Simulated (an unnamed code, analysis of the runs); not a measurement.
# Scatterers in a linear As chain, part 3 of 4

Wanted: T(E), conductance and thermopower of the chain with each of a few defects.

unnamed code; DFT LDA, plane waves, PAW; relaxation of a chain's period (the session's first sound run).

So far, channels at the energy nearest the Fermi level, one spin: step 3 (bands of the perfect wire) 3.

## 5. Transmission between the leads, 16 atoms, defect CO set into the chain

This step: DFT LDA, plane waves, PAW; transmission of a junction in a chain (unnamed code).

The cell is now read as a scatterer between two semi-infinite leads, named by two sites one period apart. The scattering states in its self-consistent potential are matched to the leads' states at each energy. One point across is taken, as for a wire in vacuum.

input.yaml

```yaml
crystal:
  lattice:
    - [7.5, 0.0, 0.0]
    - [0.0, 7.5, 0.0]
    - [0.0, 0.0, 34.6680378487]
  atoms:
    - { symbol: As, position: [0.5, 0.5, 0.0] }
    - { symbol: As, position: [0.5, 0.5, 0.06587261] }
    - { symbol: As, position: [0.5, 0.5, 0.13174522] }
    - { symbol: As, position: [0.5, 0.5, 0.19761783] }
    - { symbol: As, position: [0.5, 0.5, 0.2623165837] }
    - { symbol: As, position: [0.5, 0.5, 0.3261685804] }
    - { symbol: As, position: [0.5, 0.5, 0.3890153796] }
    - { symbol: As, position: [0.5, 0.5, 0.4594651267] }
    - { symbol: As, position: [0.5, 0.5, 0.6109489659] }
    - { symbol: As, position: [0.5, 0.5, 0.67250589] }
    - { symbol: As, position: [0.5, 0.5, 0.736509561] }
    - { symbol: As, position: [0.5, 0.5, 0.80238217] }
    - { symbol: As, position: [0.5, 0.5, 0.86825478] }
    - { symbol: As, position: [0.5, 0.5, 0.93412739] }
    - { symbol: C, position: [0.5, 0.5, 0.5095499321] }
    - { symbol: O, position: [0.5, 0.5, 0.5434038929] }
kpoints:
  mp_grid: { grid: [1, 1, 4] }
scf:
  occupations: { method: fermi_dirac, width: 0.05 }
hamiltonian:
  xc: lda
output:
  transmission:
    e_range: [-2, 2]
    de: 0.035
    kmesh: [1, 1]
    reduced_basis: true
    leads: [[13, 0]]
  dos: { projected: true, e_range: [-4, 3] }
  write_potential: true
  write_density: true
  volumetric_format: npy
  elf: true
```

The run is started by

```sh
$ dft run input.yaml --threads 4 --pin off --max-ram 8192MiB --backend cpu --events-out ev --progress --plain --runs-dir out
```

Numbers of over 12 decimals in the logs are rounded to 6 here.

What it wrote:

```text
[...]
Crystal: 16 atoms, lattice volume = 1950.077 Å³
Basis set: ecut = 420 eV, 38243 PW (Γ)
Bands: 132, of which v1, the nominal top of the filled ones, is band 110 counted from 1 (109 counted from 0)
Symmetry: 8 space group operations
[...]
k-points: 3 of 4 (time reversal used)
[...]
SCF iter   1: F=—  HF=-67606.412532 eV  |F-HF|=—  |Δ(HF+E_count)|=         —  Δρ=5.53e-3  dr2=4.87e0  ethr=1.77e-3  ⟨swp⟩=6.0  Hψ=1330  notcnv=0  defer=19
[...]
SCF iter  13: F=-67606.115104 eV  HF=-67606.115104 eV  |F-HF|=2.75e-8  |Δ(HF+E_count)|=  1.60e-10  Δρ=5.19e-7  dr2=3.50e-8  ethr=4.55e-11  ⟨swp⟩=11.7  Hψ=1099  notcnv=0
SCF 1 converged in 13 iterations: F = -67606.115104 eV  dr2 = 3.50e-8
[...]
transmission: 43 of 258 steps passed
transmission: 86 of 258 steps passed
[...]
transmission: 258 of 258 steps passed
WARN: The output density's exchange-correlation potential varies sharply where the density is thin. Do not read a vacuum level from v_tot or v_xc, or from such a field of the output density. On a cell that repeats whose density bears no net charge and no dipole along the vacuum's axis use v_es (v_loc + v_h of the components); under efield.dipole_correction with no amplitude use v_es + v_field, which holds any externa [...]
SCF converged after 13 iterations
Free energy (F): -67606.115104 eV
[...]
Internal energy: -67605.994535 eV  (E = F + TS)
E sigma→0 (E₀):  -67606.054820 eV
Entropy (-TS):   -0.120569 eV (-7.536 meV/atom)
Fermi energy:    -2.875418 eV
[...]
--- Band table (eV) ---
  k-point 0: bands = [... 106 lower, -3.6950, -3.4345, -3.4345, -2.8037, -2.8037, -2.5053, -2.3900, -2.3900, ... 18 higher]
  k-point 1: bands = [... 106 lower, -3.7624, -3.3577, -3.3577, -2.8744, -2.8744, -2.5730, -2.3245, -2.3245, ... 18 higher]
  k-point 2: bands = [... 106 lower, -3.8234, -3.2830, -3.2830, -2.9482, -2.9482, -2.6413, -2.2619, -2.2619, ... 18 higher]
--- Transmission ---
  basis      : 497 plane waves across, 43 finite elements along
  points     : 1, standing for a mesh of 1 x 1
[...]
crystal 0  : As1, at the sites [13, 0], period 2.2837 Å, over 18.27 Å; its Hamiltonian steps by up to 37.7 meV: too much for a lead, lay more layers or, if its atoms are ordered, name the step of that order
[...]
filled         : 60.6 meV over the level at which it is neutral
    channels       : 3.000000e0 a spin
[...]
junction   : crystal 0 to crystal 0, -0.44 to 31.94 Å
    transmission   : 3.955473e-1 a spin
    error estimate : 1.103250e-4 a spin from the reduction of the transverse basis, at the most 2.715497e-4 at -0.775000 eV
    conductance    : 5.4273e13 S/m² at 300 K (5.4247e13 on every other energy)
    error estimate : 0.0 % from the energy spacing and 0.0 % from band edges of the leads and from resonances (wavevectors taken as independent; lower de), 0.0 % from the reduction of the transverse basis, 5.5 % from the steps of its leads' Hamiltonians or their offsets (lay more layers), 4.4 % from the distance to neutral
    resistance     : 1.6006e-2 Ω µm² beyond half of each lead's own
```

The job ended after 46 s (4 threads of Intel Xeon Platinum 8259CL at 2.50GHz (Skylake/Cascade Lake), shared host; peak memory 3 GiB; 2.8 min of CPU time).

Numbers from this step:

```yaml
energy_at_zero_smearing: -67606.0548 eV
transmission_at_the_energy_nearest_the_fermi_level_one_spin: 0.3955
step_of_the_lead_s_hamiltonian: 37.7 meV
conductance_of_the_junction: 0.3940 G₀
```

The transmission, one spin by energy, zero at the Fermi level:

```tsv
energy (eV)	transmission, one spin
-2.000	0.0662
-1.790	0.0806
-1.615	0.0984
-1.405	0.144
-1.195	0.267
-0.985	0.501
-0.810	0.619
-0.775	0.622
-0.600	0.580
-0.390	0.506
-0.215	0.454
-0.005	0.396
0.205	0.334
0.415	0.274
0.590	0.233
0.800	0.200
1.010	0.184
1.185	0.181
1.395	0.189
1.605	0.208
1.815	0.237
```

The open channels of the lead, one spin stays at 3 for energy from -2 to 1.99 eV.

Projected DOS an atom over height of the atomic layer and energy from the Fermi level. Layers: As As As As As As As As C O As As As As As As (hydrogen named only where alone); broadened by a Gaussian of 0.15 eV, since few k-points sample the long cell.

Values in states/eV, 22 rows by 16 columns, each cell a mean:
```
0.07 0.56 0.79 0.25 0.13 0.58 0.55 0.06 0.14 0.08 0.57 0.47 0.08 0.35 0.82 0.45
0.03 0.81 1.22 0.32 0.12 0.85 0.79 0.06 0.21 0.11 0.81 0.69 0.05 0.49 1.26 0.61
0.23 0.21 0.30 0.28 0.08 0.23 0.35 0.05 0.08 0.05 0.33 0.19 0.06 0.31 0.31 0.17
1.25 0.36 0.41 1.21 0.30 0.40 1.10 0.22 0.24 0.16 0.98 0.38 0.27 1.20 0.44 0.32
1.09 0.52 0.55 1.09 0.49 0.50 1.06 0.32 0.26 0.16 0.99 0.47 0.45 1.12 0.54 0.52
0.31 0.92 0.59 0.56 0.97 0.21 0.99 0.53 0.29 0.22 1.07 0.25 0.88 0.81 0.36 1.06
0.18 0.76 0.50 0.35 0.85 0.09 0.78 0.53 0.27 0.21 0.93 0.11 0.82 0.56 0.31 0.88
0.87 0.26 0.81 0.31 0.61 0.39 0.38 1.12 0.34 0.32 0.84 0.06 1.04 0.12 0.94 0.18
0.87 0.39 0.75 0.51 0.52 0.59 0.33 1.55 0.40 0.39 0.86 0.10 1.07 0.17 0.99 0.26
0.72 0.99 0.66 1.05 0.47 1.05 0.45 2.45 0.52 0.51 0.99 0.34 1.09 0.57 0.99 0.81
0.56 1.10 1.12 0.60 1.11 0.60 0.97 1.87 0.36 0.35 1.04 0.45 0.96 1.10 0.61 1.39
0.61 0.83 0.81 0.50 1.02 0.17 1.03 1.12 0.16 0.18 0.73 0.36 0.54 1.22 0.30 1.07
1.39 0.82 0.37 1.45 0.61 0.33 1.27 0.59 0.07 0.08 0.70 0.61 0.19 1.59 0.82 0.35
0.76 0.99 1.43 1.31 0.25 0.81 1.24 0.38 0.04 0.05 0.71 0.96 0.13 1.14 1.61 0.99
1.94 1.97 1.82 1.06 0.73 1.63 1.35 0.43 0.11 0.08 1.11 2.04 0.96 0.95 1.82 2.13
2.04 1.79 1.49 1.80 2.62 2.93 1.53 0.44 0.14 0.08 1.50 3.52 2.73 1.76 1.57 1.88
0.45 0.49 0.68 1.18 1.70 1.67 0.73 0.12 0.03 0.02 0.54 1.46 1.24 0.85 0.58 0.47
0.03 0.04 0.06 0.10 0.13 0.13 0.06 0.01 0.00 0.00 0.03 0.08 0.07 0.05 0.03 0.03
0.09 0.10 0.12 0.12 0.11 0.10 0.11 0.16 0.06 0.04 0.14 0.10 0.12 0.11 0.09 0.08
0.23 0.28 0.32 0.31 0.28 0.28 0.28 0.41 0.15 0.10 0.39 0.27 0.31 0.29 0.25 0.22
0.09 0.11 0.12 0.12 0.11 0.11 0.11 0.16 0.06 0.03 0.15 0.10 0.12 0.11 0.09 0.08
0.00 0.01 0.01 0.01 0.01 0.01 0.01 0.01 0.00 0.00 0.01 0.01 0.01 0.01 0.01 0.00
```
Columns: height of the atomic layer (Å) from 0 to 32.4 (not evenly spaced); rows upwards: energy from the Fermi level (eV) from -3.98 to 1.47.

ELF in the ca plane at fractional y = 0.500, with atoms of As and C and O within 0.2 Å of it. It is the smooth field of the valence electrons, not physical close to the nuclei.

Ten even steps from '0' (0.00) to '9' (0.83), each cell a mean:
```
00000000000000000000000000000000000000000000
00000000000000000000000000000000000000000000
00000000000000000001110000000000011000000000
22100011111112100023321000000000122211111100
44321234322344311146642100000001355433333221
77543467654577631378864321011001588654566543
88755688865688853589876653234202799866788765
88766777876788864688767886678722898767777776
54677754676655664675457976889943775567754677
22467622476533464663238924956953743357732377
33567633576533564663248945978953753357742477
77767777776677864687667987789833887767776776
88766788876788863689876774457412898876788765
88644578764678742489875432122102688765677654
66422345533456421257753210000001466544455422
33211122221223210134432100000000244322222111
11000000000011000012211000000000111110000000
00000000000000000000000000000000000000000000
00000000000000000000000000000000000000000000
00000000000000000000000000000000000000000000
```
Columns run along c (16.0 Å, from fractional 0.25 to 0.72 of the cell), rows up along a (7.5 Å). Atoms in or near the plane, at fractional coordinates: As at (0.26, 0.50), As at (0.33, 0.50), As at (0.39, 0.50), As at (0.46, 0.50), As at (0.61, 0.50), As at (0.67, 0.50), C at (0.51, 0.50), O at (0.54, 0.50).

Electrostatic potential energy in the ca plane at fractional y = 0.500, with atoms of As and C and O within 0.2 Å of it. With pseudopotentials it is smooth inside the atoms' cores, unlike the true potential.

Values in eV, 11 rows by 16 columns, each cell a mean:
```
  2   2   2   2   2   2   3   3   2   2   2   2   2   2   2   2
  2   2   2   2   2   2   3   3   2   2   2   2   2   2   2   2
  2   2   2   2   2   2   2   2   2   2   2   2   2   2   2   2
 -4  -1  -4  -1  -3  -1   0  -3   0   0   2   0  -4  -1  -4  -1
-13 -12 -13 -13 -14 -13 -11 -13 -13 -15 -12  -7 -13 -13 -14 -13
  0 -19  -2 -16  -6 -11 -12  -3 -22 -23 -20 -11   0 -19  -3 -14
-15  -8 -15  -9 -14 -10  -8 -14  -8  -9  -6  -4 -15  -9 -15 -10
  0   1  -1   1   0   0   1   0   1   1   2   1  -1   1  -1   0
  2   2   2   2   2   2   2   2   2   2   2   2   2   2   2   2
  2   2   2   2   2   2   3   3   2   2   2   2   2   2   2   2
  2   2   2   2   2   2   3   3   2   2   2   2   2   2   2   2
```
Columns run along c (16.0 Å, from fractional 0.25 to 0.72 of the cell; values clipped at the 3rd and 97th percentile), rows up along a (7.5 Å). Atoms in or near the plane, at fractional coordinates: As at (0.26, 0.50), As at (0.33, 0.50), As at (0.39, 0.50), As at (0.46, 0.50), As at (0.61, 0.50), As at (0.67, 0.50), C at (0.51, 0.50), O at (0.54, 0.50).

Valence density in the ca plane at fractional y = 0.500, with atoms of As and C and O within 0.2 Å of it. It is the smooth field of the valence electrons, not physical close to the nuclei.

Ten steps, logarithmic in the rise over the least value, from '0' (0 e/Å³) to '9' (27 e/Å³), each cell a mean:
```
00000000000000000000000000000000000000000000
00000000000000000000000000000000000000000000
00000000000000000000000000000000000000000000
00000000000000000000000000000000000000000000
00000000000000000000000000000000000000000000
00000000000000000000000000000000000000000000
11100011100111100011110000000000011110111100
33211223211223211123321122222100123211223211
67522367522367521246743333455311257632367532
99732599732599732269963444567521389843489842
88632488632488631258853444566421379742478732
44321245322245321134432222333211245422245321
11111111111112110111111111111000112111111111
00000000000000000000000000000000000000000000
00000000000000000000000000000000000000000000
00000000000000000000000000000000000000000000
00000000000000000000000000000000000000000000
00000000000000000000000000000000000000000000
00000000000000000000000000000000000000000000
00000000000000000000000000000000000000000000
```
Columns run along c (16.0 Å, from fractional 0.25 to 0.72 of the cell), rows up along a (7.5 Å). Atoms in or near the plane, at fractional coordinates: As at (0.26, 0.50), As at (0.33, 0.50), As at (0.39, 0.50), As at (0.46, 0.50), As at (0.61, 0.50), As at (0.67, 0.50), C at (0.51, 0.50), O at (0.54, 0.50).

By hand: the program gives 5.4273 × 10^13 S/m² over the cell's cross-section of 56.25 Å² = 5.625 × 10^-19 m², so one cell conducts 3.053 × 10^-5 S. Divided by G0 = 2e²/h = 7.748 × 10^-5 S this is 0.394 G0, a resistance of 32.8 kΩ.

The conductance is 0.394 G₀, with 3 channels a spin open in the lead. The lead's Hamiltonian steps by 37.7 meV, which the program calls too much for a lead. The largest term of the program's error estimate is 6 %.

## 6. Conductance and thermopower from T(E), 16 atoms

This step: Landauer integrals over the computed T(E), interpolated linearly between its energies (analysis of the runs above).

Conductance and thermopower are moments of T(E) over the thermal window; sliding the window along E stands for a gate that leaves T(E) rigid.

Numbers from this step:

| Property | Result |
| --- | --- |
| conductance at 300 K, interpolated from T(E) | 0.3940 G₀ |
| thermopower at 300 K | 5.324 μV/K |
| Lorenz number over L0 | 0.9974 |

T(E) held rigid; rough near sharp steps of T(E). The conductance at 300 K by shift of the leads' level:

shift of the leads' level (eV), conductance at 300 K (G₀) and a bar from the least value:
```
     -1.6      0.101 
     -1.4      0.148 ###
     -1.2      0.267 ##########
     -1.0      0.481 ######################
     -0.8      0.615 ##############################
     -0.6      0.579 ############################
     -0.4      0.509 ########################
     -0.2      0.450 ####################
      0.0      0.394 #################
      0.2      0.335 ##############
      0.4      0.278 ##########
      0.6      0.231 ########
      0.8      0.200 ######
      1.0      0.184 #####
      1.2      0.182 #####
      1.4      0.190 #####
      1.6      0.208 ######
```

T(E) held rigid; rough near sharp steps of T(E). Table of thermopower at 300 K by shift of the leads' level:

```tsv
shift of the leads' level (eV)	thermopower at 300 K (μV/K)
-1.65	-9.37
-1.55	-12.1
-1.40	-18.1
-1.30	-22.0
-1.20	-23.8
-1.10	-22.1
-0.95	-12.7
-0.85	-5.01
-0.75	0.685
-0.65	3.67
-0.50	4.78
-0.40	4.66
-0.30	4.51
-0.15	4.66
-0.05	5.06
0.05	5.62
0.15	6.22
0.30	6.89
0.40	7.01
0.50	6.78
0.65	5.80
0.75	4.80
0.85	3.64
0.95	2.39
1.10	0.537
1.20	-0.609
1.30	-1.64
1.40	-2.53
1.55	-3.64
1.65	-4.25
```

The two levels move by half the bias each and T(E) is held rigid. The current from the zero-bias T(E) by bias:

```tsv
bias (V)	current from the zero-bias T(E) (μA)
0.000	0
0.100	3.05
0.200	6.10
0.300	9.15
0.400	12.2
0.500	15.2
0.600	18.3
0.700	21.3
0.800	24.4
0.900	27.4
1.000	30.5
1.100	33.6
1.200	36.7
1.300	39.9
1.400	43.0
1.500	46.2
1.600	49.4
1.700	52.5
1.800	55.6
1.900	58.4
2.000	61.1
```

By hand, Mott's formula: S = −(π²k²T/3e) d ln T/dE, and π²k²T/3e = 7.33 μV/K × eV at 300 K. The computed T is 0.415 at -0.075 eV and 0.375 at +0.065 eV, so d ln T/dE ≈ -0.724 per eV and S ≈ 5.30 μV/K, against 5.32 from the integrals.

The thermopower is 5.32 μV/K. The Lorenz ratio is 1.00, where the Wiedemann-Franz law gives 1. Moving the level by up to 0.1 eV either way gives 4.8 to 5.9 μV/K.

(Continued in part 4 of 4.)

[Logs are printed without paths, hosts, clocks, repeated set-up lines and the standing remarks that a program may print on its own settings, such as how far it seeks lower states.]

[Hosts, paths, dates, database ids (printed as entryN), source tags and the programs' standing remarks are cut or masked in the printed files.]
